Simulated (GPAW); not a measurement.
### The basis that the transmission of a carbon nanotube (3, 3); one C replaced by N needs

The cell holds 144 atoms: 143 C and 1 N. Its edges and angles: a = 12.068 Å, b = 12.068 Å, c = 29.514 Å, α = 90.0°, β = 90.0°, γ = 90.0°. Regions: left lead, 60 atoms (60 C); channel, 24 atoms (23 C and 1 N); right lead, 60 atoms (60 C). Vacuum lies along a and b. The structure is stacked along c, and the current runs across the ab planes.

| Property | Result |
| --- | --- |
| method | GPAW LCAO, PAW setups; Landauer transmission from Green's functions with principal layers (ASE), zero bias (and 1 further level or step) |
| program | GPAW 26.7.0 |
| settings of one run | szp(dzp) basis, PBE, grid spacing 0.18 Å, smearing width 0.1 eV, energies (-2, 2, 0.05) eV, broadening 0.0001 eV, 1×1×3 SCF mesh, 15 k-points along the leads, period 7.37854 Å, temperature 77 K, bias (0.1, 0.2, 0.5, 1, 1.5, 2) V, repeats 2 |
| cost | 4 runs, 71 min in all on 1 thread of Arm Neoverse V1, shared host (the runs of this entry) |
| notes | The geometry was built from estimated bond lengths and not relaxed, so the numbers describe this model structure. The run had no spin polarisation, so a magnetic state, which chains and small molecules with open shells often have, wasn’t tested. The currents use the zero-bias T(E) throughout, which holds only while the bias is small against the distance to the nearest feature. |
| conductance | 1.65 G₀ |
| transmission at the Fermi level, mean of the spins | 1.65 |
| thermopower | about 0 (under 1.5 μV/K) |

In the szp basis the junction conducts 1.65 G₀ at 77 K, with T = 1.65 a spin at the Fermi level; the sz basis reaches that conductance within 10 %. At the Fermi level two eigenchannels carry the current (1.00 and 0.65).

[Hosts, paths, dates, database ids (printed as entryN), source tags and the programs' standing remarks are cut or masked in the printed files.]
